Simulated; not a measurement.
Records of electronic-structure calculations.

### Simulated STM of Pd(211)

The cell holds 12 atoms: 12 Pd. Cell: a = 2.751 Å, b = 6.738 Å, c = 25.734 Å, α = 90.0°, β = 90.0°, γ = 90.0°. Vacuum lies along c.

| Item | Value |
| --- | --- |
| method | plane-wave DFT, LDA, built-in PAW; Tersoff-Hamann images (and 1 further level or step) |
| program | unnamed code |
| settings of one run | cutoff 420 eV, 22×10×1 k-mesh, Fermi-Dirac occupations, smearing width 0.05 eV, surface Pd(211), biases (-0.3, -1, -2, 0.3, 1, 2) V, heights (2.5, 4) Å, PAW set soft 2 |
| cost | 3 runs, 4.9 min in all on 4 threads of Intel Xeon Platinum 8488C (Sapphire Rapids), shared host (the runs of this entry) |
| notes | The program’s warnings: xc potential rough in thin density. The in-plane cell was held at the value typed in, not relaxed. Spin-orbit coupling is left out, which matters for the bands of elements this heavy. |
| work function | 5.40 eV |
| filled states, sample bias -0.3 V, setpoint the mean density at 2.5 Å | corrugation 1.2 Å, highest over Pd |
| filled states, sample bias -0.3 V, setpoint the mean density at 4 Å | corrugation 0.76 Å, highest over Pd |
| filled states, sample bias -1 V, setpoint the mean density at 2.5 Å | corrugation 1.1 Å, highest over Pd |
| filled states, sample bias -1 V, setpoint the mean density at 4 Å | corrugation 0.72 Å, highest over Pd |
| filled states, sample bias -2 V, setpoint the mean density at 2.5 Å | corrugation 0.92 Å, highest over Pd |
| filled states, sample bias -2 V, setpoint the mean density at 4 Å | corrugation 0.63 Å, highest over Pd |
| empty states, sample bias +0.3 V, setpoint the mean density at 2.5 Å | corrugation 1.2 Å, highest over Pd |
| empty states, sample bias +0.3 V, setpoint the mean density at 4 Å | corrugation 0.76 Å, highest over Pd |
| empty states, sample bias +1 V, setpoint the mean density at 2.5 Å | corrugation 0.99 Å, highest over Pd |
| empty states, sample bias +1 V, setpoint the mean density at 4 Å | corrugation 0.62 Å, highest over Pd |
| empty states, sample bias +2 V, setpoint the mean density at 2.5 Å | corrugation 1.0 Å, highest over Pd |
| empty states, sample bias +2 V, setpoint the mean density at 4 Å | corrugation 0.69 Å, highest over Pd |

The bright spots lie over Pd in the filled states and over Pd in the empty states, with corrugations from 0.62 to 1.2 Å. Between 3 and 5 Å the density falls as exp(−2κz) with κ from 1.09 to 1.35 Å⁻¹, so the current drops by a factor of 8.9 to 15 per ångström.

[Hosts, paths, dates, database ids (printed as entryN), source tags and the programs' standing remarks are cut or masked in the printed files.]
